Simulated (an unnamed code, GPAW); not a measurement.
# STM contrast on 2H-VS2 bilayer, 2H (AA')

Aim: Tersoff-Hamann images of 2H-VS2 bilayer, 2H (AA') at several biases.

Calculated with GPAW 26.7.0 and the unnamed code; unnamed-code plane waves; layer without images along its normal, relaxation of atoms and in-plane cell, with D3(BJ) dispersion, in the first sound run; inputs show where later runs differ.

Report form: the programs' logs are mostly left out.

In doubt: warnings of the run leave room for a lower electronic state (step 2), so energies may not be the lowest and differences between runs may mislead.

## 1. The structure

The cell holds 6 atoms: 4 S and 2 V. Its edges and angles: a = 3.170 Å, b = 3.170 Å, c = 23.497 Å, α = 90.0°, β = 90.0°, γ = 120.0°. Regions: layer 1: 2H-VS2, 3 atoms (2 S and 1 V); layer 2: 2H-VS2, 3 atoms (2 S and 1 V). Vacuum lies along c.

## 2. Relaxing the atoms

Forces are removed first; all later runs use this geometry.

File input.yaml:

```yaml
crystal:
  lattice:
    - [3.17, 0.0, 0.0]
    - [-1.585, 2.74530053, 0.0]
    - [0.0, 0.0, 23.4969847385]
  atoms:
    - { symbol: S, position: [0.3333333333, 0.6666666667, 0.297910565] }
    - { symbol: V, position: [0.0, 0.0, 0.3670362934], spin: 1.0 }
    - { symbol: S, position: [0.3333333333, 0.6666666667, 0.4361620218] }
    - { symbol: S, position: [0.0, 0.0, 0.5638379782] }
    - { symbol: V, position: [0.3333333333, 0.6666666667, 0.6329637066], spin: -1.0 }
    - { symbol: S, position: [0.0, 0.0, 0.702089435] }
  periodic: [true, true, false]
magnetization:
  spin_polarized: true
kpoints:
  mp_grid: { grid: [12, 12, 1] }
hamiltonian:
  xc: pbe
  dispersion: d3bj
scf:
  occupations: { method: fermi_dirac, width: 0.05 }
relax:
  f_tol: 0.01
  max_steps: 90
  cell: {}
```

Run with:

```console
$ dft run input.yaml --threads 4 --pin off --max-ram 8192MiB --backend cpu --events-out ev --progress --plain --runs-dir out
```

It took 92 s on 4 threads of Arm Neoverse V1, shared host; peak memory 0.9 GiB.

Step by step:

```csv
step,energy less that of the first step (eV),largest force component (eV/Å),volume (Å³)
1,0.0000,1.9443,372.42
2,-0.4801,0.5182,381.78
3,-0.6059,0.0847,367.66
4,-0.6057,0.0837,365.13
5,-0.6100,0.0244,364.88
6,-0.6100,0.0087,364.98
7*,-0.6097,0.0085,364.98
```

Relaxation steps marked * repeat the geometry before them on a plane-wave basis chosen anew for their cell, so energy and pressure can jump there. Relaxation step 4 was tried and not accepted.

The run keeps the 6 symmetry operations that it works with, so distortions that break them were not tested.

```csv
cell as run,before,after,change
a (Å),3.170,3.138,-1.0 %
b (Å),3.170,3.138,-1.0 %
```

The atoms that moved most (Å, along periodic axes as changes of fractional coordinates times the final cell, across vacuum about the mean position):

```csv
atom,dx,dy,dz,length
S1,0.000,0.000,0.332,0.332
S6,0.000,0.000,-0.332,0.332
V5,0.000,0.000,-0.202,0.202
V2,0.000,0.000,0.202,0.202
S4,0.000,0.000,-0.059,0.059
S3,0.000,0.000,0.059,0.059
```

The relaxed structure:

```cif
data_structure
_symmetry_space_group_name_H-M 'P 1'
_symmetry_Int_Tables_number 1
_cell_length_a 3.1382
_cell_length_b 3.1382
_cell_length_c 42.7940
_cell_angle_alpha 90.000
_cell_angle_beta 90.000
_cell_angle_gamma 120.000
_cell_volume 364.98
loop_
_atom_site_label
_atom_site_type_symbol
_atom_site_fract_x
_atom_site_fract_y
_atom_site_fract_z
_atom_site_occupancy
S1 S 0.33333 0.66667 0.17133 1
V2 V 0.00000 0.00000 0.20626 1
S3 S 0.33333 0.66667 0.24087 1
S4 S 0.00000 0.00000 0.30820 1
V5 V 0.33333 0.66667 0.34281 1
S6 S 0.00000 0.00000 0.37774 1
```

This step gave:

* free energy: -9440.4349 eV
* smearing term TS: 0.02367 eV
* absolute magnetization: 1.914 μB
* site moments: -0.01803, 0.6666, -0.01930, 0.01930, -0.6666, 0.01803 μB
* symmetry operations: 6

Site moment by atom:

```csv
atom,site moment (μB)
S1,-0.018
V2,0.667
S3,-0.019
S4,0.019
V5,-0.667
S6,0.018
```

The relaxation lowered the energy of the cell by 0.610 eV.

## 3. The slab's potential

The work function is the vacuum plateau of the electrostatic potential less the Fermi level; a dipole layer lets the two faces have plateaus of their own.

This step: GPAW, PAW setups; slab in vacuum (GPAW 26.7.0).

The cell differs from the one that the last finished run ended in (c 42.794 → 22.833 Å).

File run.py:

```python
import json
import numpy as np
from ase import Atoms
from ase.dft.stm import STM
from gpaw import GPAW, PW

slab = Atoms(
    ['S', 'V', 'S', 'S', 'V', 'S'],
    positions=[
        [0.00000, 1.81182, 7.00000],
        [-0.00000, -0.00000, 8.49466],
        [0.00000, 1.81182, 9.97588],
        [-0.00000, -0.00000, 12.85719],
        [0.00000, 1.81182, 14.33842],
        [-0.00000, -0.00000, 15.83308]],
    cell=[[3.13817, 0.0, 0.0], [-1.56909, 2.71774, 0.0], [0.0, 0.0, 22.8331]],
    pbc=[True, True, False],
    magmoms=[0.0, 1.0, 0.0, 0.0, -1.0, 0.0])

slab.calc = GPAW(mode=PW(400), xc='PBE', kpts={'size': (12, 12, 1), 'gamma': True},
                 occupations={'name': 'fermi-dirac', 'width': 0.05}, nbands='140%',
                 convergence={'density': 1e-05}, maxiter=200,
                 poissonsolver={'dipolelayer': 'xy'},
                 symmetry={'tolerance': 1e-3}, txt='slab.txt')
result = {}
energy = slab.get_potential_energy()
fermi = slab.calc.get_fermi_level()
v = slab.calc.get_electrostatic_potential().mean((0, 1)) - fermi
n = slab.calc.get_pseudo_density().mean((0, 1))
L = slab.cell[2, 2]
z = np.arange(len(v)) * L / len(v)
low, high = slab.positions[:, 2].min(), slab.positions[:, 2].max()
below, above = np.interp([low - 4.8, high + 4.8], z, v)
slopes = [np.interp(x, z, np.gradient(v, z)) for x in (low - 4.8, high + 4.8)]
eps = np.array([[slab.calc.get_eigenvalues(k, s) for k in range(len(slab.calc.get_ibz_k_points()))]
                for s in range(slab.calc.get_number_of_spins())]) - fermi
top, bottom = eps[eps < 0].max(), eps[eps > 0].min()
dipole = slab.get_dipole_moment()[2]
print(f'energy {energy:.4f} eV, Fermi level {fermi:.4f} eV, dipole {dipole:.5f} e A')
print(f'potential 4.8 A off the faces, from the Fermi level: lower {below:.4f} eV, upper {above:.4f} eV')
print(f'slope of the potential there: lower {slopes[0]:.5f}, upper {slopes[1]:.5f} eV/A')
print(f'nearest levels on the mesh: {top:.4f} and {bottom:.4f} eV')
print('magnetic moment', round(slab.get_magnetic_moment(), 3))
result.update(energy=energy, fermi=fermi, dipole=dipole, below=below, above=above, slopes=slopes, edges=[top, bottom],
              z=z.tolist(), v=v.tolist(), n=n.tolist(), positions=slab.positions.tolist(),
              forces=slab.get_forces(apply_constraint=False).tolist(), moments=slab.get_magnetic_moments().tolist())

# Images need the states of the whole zone, up to time reversal
slab.calc = slab.calc.fixed_density(symmetry={'point_group': False}, txt='states.txt',
                                    convergence={'bands': 'CBM+1.3'})
stm = STM(slab)
result['stm'] = []
for bias in [-1.0, 1.0]:
    height = high + 4.0
    current = stm.get_averaged_current(bias, height)
    x, y, h = stm.scan(bias, current)
    i, f = divmod(height / L * stm.ldos.shape[2], 1)
    I = abs((1 - f) * stm.ldos[:, :, int(i)] + f * stm.ldos[:, :, int(i) + 1])
    print(f'bias {bias} V: mean current at 4.0 A {current:.4e}, corrugation {np.ptp(h):.4f} A')
    result['stm'].append(dict(bias=bias, current=current, h=(h - high).tolist(), I=I.tolist()))
json.dump(result, open('result.json', 'w'))
```

Run with:

```console
$ OMP_NUM_THREADS=1 OPENBLAS_NUM_THREADS=1 python run.py
```

This step gave:

* dipole along the normal: -4.80e-5 e·Å
* levels nearest the Fermi level on the mesh: -0.006098, 0.005221 eV from the Fermi level
* upper work function: 5.944 eV
* lower work function: 5.944 eV
* site moments: -0.02261, 0.7440, -0.02341, 0.02340, -0.7440, 0.02260 μB
* corrugation -1: 0.07137 Å
* corrugation 1: 0.05165 Å
* sum of the site moments: 0 μB

Table of electrostatic potential energy of an electron (without an applied field's), less the Fermi level, planar mean by z:

```csv
z (Å),"electrostatic potential energy of an electron (without an applied field's), less the Fermi level, planar mean (eV)"
0.0,5.94
0.5,5.94
1.0,5.94
1.5,5.94
2.0,5.94
2.5,5.94
3.0,5.94
3.5,5.94
4.0,5.94
4.5,5.92
5.0,5.85
5.5,5.48
6.0,3.67
6.5,-4.35
7.0,-19.0
7.5,-7.15
8.0,-7.69
8.5,-15.0
9.0,-7.60
9.5,-7.82
10.0,-18.9
10.5,-3.80
11.0,3.61
11.5,4.70
12.0,2.19
12.5,-9.08
13.0,-17.4
13.5,-5.63
14.0,-10.7
14.5,-13.9
15.0,-5.51
15.5,-11.4
16.0,-15.9
16.5,-0.374
17.0,4.60
17.5,5.67
18.0,5.89
18.5,5.93
19.0,5.94
19.5,5.94
20.0,5.94
20.5,5.94
21.0,5.94
21.5,5.94
22.0,5.94
22.5,5.94
```

The pseudo valence density, planar mean by z:

```csv
z (Å),"pseudo valence density, planar mean (e/Å³)"
3,1.2e-5
4,2.4e-4
5,0.00546
6,0.125
7,0.405
8,0.660
9,0.672
10,0.413
11,0.121
12,0.187
13,0.455
14,1.01
15,0.487
16,0.414
17,0.0768
18,0.00314
19,1.4e-4
```

Tip height over the top atom over a1 and a2. Sample bias -1 V, constant current at the mean current 4.0 Å over the top atom.

Values in Å, 15 rows by 15 columns:
```
4.032 4.030 4.024 4.014 4.004 3.994 3.983 3.978 3.983 3.994 4.004 4.014 4.024 4.030 4.032
4.027 4.024 4.017 4.006 3.994 3.984 3.976 3.976 3.984 3.994 4.006 4.017 4.024 4.027 4.029
4.019 4.014 4.006 3.993 3.982 3.974 3.970 3.974 3.982 3.993 4.006 4.014 4.019 4.022 4.022
4.009 4.004 3.994 3.982 3.972 3.966 3.966 3.972 3.982 3.994 4.004 4.009 4.014 4.017 4.014
4.000 3.994 3.984 3.974 3.966 3.962 3.966 3.974 3.984 3.994 4.000 4.005 4.010 4.010 4.005
3.991 3.983 3.976 3.970 3.966 3.966 3.970 3.976 3.983 3.991 3.995 4.001 4.005 4.001 3.995
3.983 3.978 3.976 3.974 3.972 3.974 3.976 3.978 3.983 3.987 3.991 3.997 3.997 3.991 3.987
3.983 3.983 3.984 3.982 3.982 3.984 3.983 3.983 3.983 3.983 3.986 3.989 3.986 3.983 3.983
3.991 3.994 3.994 3.993 3.994 3.994 3.991 3.987 3.983 3.981 3.981 3.981 3.981 3.983 3.987
4.000 4.004 4.006 4.006 4.004 4.000 3.995 3.991 3.986 3.981 3.979 3.981 3.986 3.991 3.995
4.009 4.014 4.017 4.014 4.009 4.005 4.001 3.997 3.989 3.981 3.981 3.989 3.997 4.001 4.005
4.019 4.024 4.024 4.019 4.014 4.010 4.005 3.997 3.986 3.981 3.986 3.997 4.005 4.010 4.014
4.027 4.030 4.027 4.022 4.017 4.010 4.001 3.991 3.983 3.983 3.991 4.001 4.010 4.017 4.022
4.032 4.032 4.029 4.022 4.014 4.005 3.995 3.987 3.983 3.987 3.995 4.005 4.014 4.022 4.029
4.033 4.032 4.027 4.019 4.009 4.000 3.991 3.983 3.983 3.991 4.000 4.009 4.019 4.027 4.032
```
Columns: a1 from 0 to 0.933; rows upwards: a2 from 0 to 0.933.

Local density of states summed over the bias window over a1 and a2. Sample bias -1 V, constant height 4.0 Å over the top atom.

Ten even steps from '_' (4.87 × 1e-6 arbitrary) to '@' (6.24 × 1e-6 arbitrary):
```
@@%%##++==--::..::--==++##%%@@
%%##**==--::....::--==**##%%%%
**++==--....__....--==++**####
++==--..________..--==++++**++
----::..______..::----==++++==
::::..________..::::--======--
::......__......::::::----::::
::::::....::::::....::::::....
::----------::::............::
--========----::::......::::--
++++**++++====--::....::--====
**####**++++==--::..::--==++++
%%%%%%##**++==::....::==++**##
@@@@%%##++==--::..::--==++##%%
@@@@%%**++--::::::::--++**%%@@
```
Columns: a1 from 0 to 0.933; rows upwards: a2 from 0 to 0.933.

Tip height over the top atom over a1 and a2. Sample bias 1 V, constant current at the mean current 4.0 Å over the top atom.

Ten even steps from '0' (3.967 Å) to '9' (4.018 Å):
```
988887545788889
887875445787888
888742224788888
887410014788878
875200025788888
654200245667776
544212445456654
555445553234323
677777642233224
888888653343356
887888764334678
888888763236788
888878752257878
998888643468888
998888655688889
```
Columns: a1 from 0 to 0.933; rows upwards: a2 from 0 to 0.933.

Local density of states summed over the bias window over a1 and a2. Sample bias 1 V, constant height 4.0 Å over the top atom.

Ten even steps from '_' (2.21 × 1e-6 arbitrary) to '@' (2.59 × 1e-6 arbitrary):
```
@@%%######**++==++**######%%@@
%%######**==----==**######%%%%
######**==::::::==**##########
####**==..____..==**##########
##**==::______::==**##########
++++--::____::--++++++**##**++
====--::..::--========++++====
==++========++==--::::--::::--
++**********++==::::----::::==
############++==::------::==++
############**++--------++**##
##############++::::::++######
%%%%%%######**==::::==**######
@@@@%%######++==--==++######%%
@@@@%%######++====++######%%@@
```
Columns: a1 from 0 to 0.933; rows upwards: a2 from 0 to 0.933.

Force by atom:

```csv
atom,x (eV/Å),y (eV/Å),z (eV/Å),size
S1,0.000,0.000,-0.221,0.221
V2,0.000,0.000,-0.080,0.080
S3,0.000,0.000,0.084,0.084
S4,0.000,0.000,-0.084,0.084
V5,0.000,0.000,0.080,0.080
S6,0.000,0.000,0.221,0.221
```

The potential is flat to 5.0e-5 eV/Å where it is read, so the vacuum is wide enough. The geometry is the other program's minimum (found with a dispersion term); here the largest force on a free atom is 0.22 eV/Å.

(Part 1 of 2 ends here.)

[Logs are printed without paths, hosts, clocks, repeated set-up lines and the standing remarks that a program may print on its own settings, such as how far it seeks lower states.]

[Hosts, paths, dates, database ids (printed as entryN), source tags and the programs' standing remarks are cut or masked in the printed files.]
